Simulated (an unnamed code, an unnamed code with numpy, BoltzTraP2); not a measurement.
# LiTlF2 (invented, CuAu-ordered zincblende type): band edges, effective masses and transport, part 3 of 3

How do electrons and holes move in LiTlF2 (invented, CuAu-ordered zincblende type)? Find the band edges, their curvature and the transport coefficients against doping.

unnamed code; DFT PBEsol, scalar-relativistic, plane waves, PAW.

So far, gap on the ground-state mesh (eV): step 2 (a first look on a coarse mesh) 0.952; step 4 (relaxing the structure) 1.30; step 5 (tighter thresholds) 1.29; step 6 (bands over the whole zone) 1.29; step 7 (effective masses) 1.29. Also electron density-of-states mass at 300 K (m_e): step 8 (transport from the interpolated bands) 2.21.

## Step 9: BoltzTraP2 (continued)

Resolved: 1.6 or more steps of the interpolation mesh to the thermal or Fermi wavevector, and some 400 points in the thermal shell; interpolated between the rows of .condtens and .halltens to the stated doping; y agrees with x. Transport, by row:

```csv
T (K),"doping (cm^-3, + holes)",mu - E_VBM (eV),S x (uV/K),S z (uV/K),sigma/tau x (1/(Ω m s)),sigma/tau z (1/(Ω m s)),kappa_e/tau x (W/(m K s)),kappa_e/tau z (W/(m K s)),"R_H xyz, B along z (cm³/C)",resolved by the mesh
300,-1.00e21,1.448,-55.6,-29.8,7.24e19,1.01e18,4.44e14,6.93e12,-0.0031,no
300,-3.00e20,1.352,-130.3,-82,2.15e19,5.53e17,1.28e14,2.65e12,-0.0104,no
300,-1.00e20,1.304,-215.2,-164.6,7.18e18,2.37e17,3.95e13,9.53e11,-0.0306,yes
300,-3.00e19,1.266,-312.4,-264.3,2.13e18,7.76e16,1.20e13,2.91e11,-0.103,yes
300,-1.00e19,1.235,-403.8,-358,7.11e17,2.64e16,4.08e12,9.70e10,-0.307,yes
300,-1.00e18,1.175,-600.3,-556,7.12e16,2.67e15,4.11e11,9.70e9,-3.06,yes
300,1.00e18,0.0761,465.6,457.2,5.37e16,1.15e16,3.13e11,6.30e10,6.53,yes
300,1.00e19,0.0121,272,263.9,5.36e17,1.14e17,3.18e12,6.35e11,0.65,yes
300,3.00e19,-0.026,186.9,179.5,1.60e18,3.33e17,9.79e12,1.90e12,0.215,yes
300,1.00e20,-0.0868,109.7,100.5,5.23e18,1.04e18,3.41e13,6.20e12,0.063,no
300,3.00e20,-0.1786,60.9,40.7,1.46e19,2.52e18,1.01e14,1.55e13,0.0207,yes
300,1.00e21,-0.3495,26.7,-1.8,4.02e19,3.46e18,2.79e14,2.45e13,0.00612,yes
600,-1.00e21,1.442,-101.6,-65.9,7.04e19,9.69e17,8.09e14,1.17e13,-0.00321,yes
600,-3.00e20,1.324,-195.6,-142.8,2.13e19,4.22e17,2.18e14,3.67e12,-0.0106,yes
600,-1.00e20,1.252,-286.8,-231.5,7.12e18,1.62e17,7.05e13,1.22e12,-0.0314,yes
600,-3.00e19,1.184,-389.2,-333.4,2.14e18,5.14e16,2.09e13,3.67e11,-0.105,yes
600,-1.00e19,1.126,-483.5,-427.6,7.12e17,1.74e16,6.96e12,1.22e11,-0.313,yes
600,-1.00e18,1.006,-681.7,-625.8,7.12e16,1.75e15,6.93e11,1.22e10,-3.13,yes
600,1.00e18,0.2085,564.8,542.6,5.12e16,9.84e15,5.80e11,8.28e10,6.38,yes
600,1.00e19,0.0867,368,345.5,5.10e17,9.75e16,5.82e12,8.23e11,0.637,yes
600,3.00e19,0.0239,276.9,253.3,1.52e18,2.87e17,1.75e13,2.43e12,0.212,yes
600,1.00e20,-0.058,184.2,156.8,4.96e18,8.90e17,5.86e13,7.69e12,0.063,yes
600,3.00e20,-0.1614,113.7,75.6,1.40e19,2.14e18,1.72e14,1.98e13,0.0209,yes
600,1.00e21,-0.343,53.1,4.4,3.87e19,3.32e18,4.93e14,3.91e13,0.00618,yes
900,-1.00e21,1.429,-133.1,-100.2,7.00e19,9.18e17,1.12e15,1.57e13,-0.00322,yes
900,-3.00e20,1.284,-232.2,-185.3,2.12e19,3.52e17,3.06e14,4.69e12,-0.0106,yes
900,-1.00e20,1.185,-325.5,-275.5,7.06e18,1.28e17,9.93e13,1.55e12,-0.0318,yes
900,-3.00e19,1.086,-428.8,-377.8,2.12e18,3.99e16,2.95e13,4.66e11,-0.106,yes
900,-1.00e19,0.9998,-523.3,-471.8,7.07e17,1.34e16,9.85e12,1.61e11,-0.318,yes
900,-1.00e18,0.8208,-717.8,-640.7,7.10e16,1.38e15,1.40e12,7.79e10,-3.15,yes
900,1.00e18,0.3658,613.9,583,4.80e16,8.00e15,1.36e12,8.84e10,6.28,yes
900,1.00e19,0.1854,424.2,386.1,4.75e17,7.90e16,7.55e12,7.74e11,0.637,yes
900,3.00e19,0.0959,331.4,292.4,1.42e18,2.32e17,2.24e13,2.29e12,0.212,yes
900,1.00e20,-0.0118,233.4,191.4,4.63e18,7.22e17,7.41e13,7.29e12,0.0635,yes
900,3.00e20,-0.1337,152.2,103,1.31e19,1.77e18,2.15e14,1.94e13,0.0211,yes
900,1.00e21,-0.33,76.7,16.7,3.68e19,3.06e18,6.40e14,4.46e13,0.00625,yes
```

Where its mesh resolves the carriers it lies within 3 µV/K of the own sums, in the mean over directions.

## Step 10: Transport again, with the gap or the interpolation changed

Another number of star functions tests whether the interpolation has settled.

This step: DFT PBEsol, scalar-relativistic, plane waves, PAW (unnamed code with numpy post-processing).

Numbers from this step:

```yaml
hole_density_of_states_mass_at_300_k: 0.817 m_e, all valleys
electron_density_of_states_mass_at_300_k: 2.18 m_e, all valleys; rough where light
```

Mean of the diagonal. Seebeck coefficient against n-type doping:

```
n-type doping (cm^-3)  300 K (μV/K)  600 K (μV/K)  900 K (μV/K)
               1.0e17          -787          -862          -437
               1.0e18          -589          -664          -692
               3.0e18          -494          -569          -609
               1.0e19          -391          -466          -506
               3.0e19          -298          -371          -412
               1.0e20          -200          -269          -309
               3.0e20             -          -178          -216
               1.0e21         -45.9         -89.5          -122
```

Mean of the diagonal. Table of Seebeck coefficient by p-type doping:

```
p-type doping (cm^-3)  300 K (μV/K)  600 K (μV/K)  900 K (μV/K)
               1.0e17           663           755           503
               1.0e18           465           557           603
               3.0e18           371           463           514
               1.0e19           270           360           411
               3.0e19             -           268           318
               1.0e20           105           174           219
               3.0e20          54.6           101           136
               1.0e21          17.9          37.1          56.8
```

The hot, lightly doped rows show conduction by both carriers. Its onset is set by the gap, which a semilocal level does not get right.

Settings: bands on 18×18×10 points, 461 star functions (1 a point), sums on 60×60×33; no shift of the gap.

For p-type 1e18 cm⁻³ at 900 K the Seebeck coefficient goes from 603 to 603 µV/K.

## Step 11: Results

```json
{
  "gap": "1.289 eV, indirect",
  "valence-band maximum": "A",
  "conduction-band minimum": "X",
  "electron masses (mₑ)": "0.224, 1.51, 6.78",
  "electron valleys": "2",
  "hole masses (mₑ)": "0.472, 0.472, 2.18",
  "Seebeck coefficient at 300 K, n-type 1e19 cm⁻³ (x, y, z)": "-403, -403, -358 µV/K",
  "Seebeck coefficient at 300 K, p-type 1e19 cm⁻³ (x, y, z)": "273, 273, 268 µV/K"
}
```

LiTlF2 (invented, CuAu-ordered zincblende type) has an indirect gap of 1.29 eV at this level, from A to X, with conductivity masses of 0.57 mₑ (from the curvature) for electrons and 0.64 mₑ for holes. The conduction valley is strongly anisotropic: its heaviest mass is 30 times its lightest. At 1e20 cm⁻³ and 300 K the power factor over τ is larger for electrons, by a factor of 5.0; equal relaxation times are assumed, which favours heavy bands. At low doping and high temperature, carriers excited across this gap cut the Seebeck coefficient and raise the Lorenz number. BoltzTraP2 and the finer own interpolation differ by 0 µV/K in the median over 33 shared points, 3 at most. Between 1e17 and 1e18 cm⁻³ the Seebeck coefficient of holes falls by 198 µV/K, the (k/e) ln 10 = 198 µV/K a decade of a non-degenerate gas. The Lorenz number goes from 1.85 there (1.86 for one parabolic band at constant τ) to 2.33 at 1e21 cm⁻³, near the degenerate limit of 2.44, in 1e-8 V²/K². Semilocal functionals usually give gaps that are too small, and light masses that are too light along with them. Spin–orbit coupling is left out, which can shift and split bands of the heavier elements. The structure was built on a prototype and is not known to exist; its stability against other structures was not tested. Heavy hole masses rest on level differences of a few meV, which the changing plane-wave count disturbs at this cutoff; they can be off by a quarter.

Wall times in the study that this comes from, which may hold more runs than are used here (LiTlF2, 4 atoms), all on 2 threads of Intel Xeon Platinum 8375C at 2.90GHz (Ice Lake), shared host:

| program | run | level | k-mesh | cutoff | dense mesh | runs | wall time |
| --- | --- | --- | --- | --- | --- | --- | --- |
| unnamed code | SCF | PBEsol | 6×6×4 | 420 eV | – | 1 | 3.1 s |
| unnamed code | cell relaxation | PBEsol | 6×6×4 to 8×8×6 | 420 eV | – | 3 | 16 to 33 s each |
| unnamed code | SCF, dense-mesh levels and bands, from a saved state | PBEsol | 8×8×6 | 420 eV | 18×18×10 | 1 | 19 s |
| unnamed code | SCF and states at listed k-points, from a saved state | PBEsol | 8×8×6 | 420 eV | – | 1 | 7.7 s |
| BoltzTraP2 | BoltzTraP2 interpolation and integration | PBEsol | – | – | 18×18×10 | 1 | 6 s |
| unnamed code | relaxation of atoms and states at listed k-points | PBEsol | 6×6×4 | 420 eV | – | 6 | 7.3 to 12 s each |
| unnamed code | DFPT phonons | PBEsol | 8×8×6 | 420 eV | – | 1 | 1.8 min |
| unnamed code | SCF | PBE, spin-orbit | 8×8×6 | 420 eV | – | 1 | 19 s |
| unnamed code | SCF, dense-mesh levels and bands, from a saved state | PBE, spin-orbit | 8×8×6 | 420 eV | 14×14×10 | 1 | 67 s |
| unnamed code | SCF and states at listed k-points, from a saved state | PBE, spin-orbit | 8×8×6 | 420 eV | – | 1 | 46 s |
| BoltzTraP2 | BoltzTraP2 interpolation and integration | PBE, spin-orbit | – | – | 14×14×10 | 1 | 4.5 s |
| unnamed code | SCF | RPBE | 8×8×6 | 420 eV | – | 1 | 3.9 s |
| unnamed code | SCF, dense-mesh levels and bands, from a saved state | RPBE | 8×8×6 | 420 eV | 18×18×10 | 1 | 19 s |
| unnamed code | SCF and states at listed k-points, from a saved state | RPBE | 8×8×6 | 420 eV | – | 1 | 7.4 s |
| BoltzTraP2 | BoltzTraP2 interpolation and integration | RPBE | – | – | 18×18×10 | 1 | 7 s |

[Launcher and loader lines and one remark on files are left out of these logs.]

[Logs are printed without paths, hosts, clocks, repeated set-up lines and the standing remarks that a program may print on its own settings, such as how far it seeks lower states.]

[Hosts, paths, dates, database ids (printed as entryN), source tags and the programs' standing remarks are cut or masked in the printed files.]
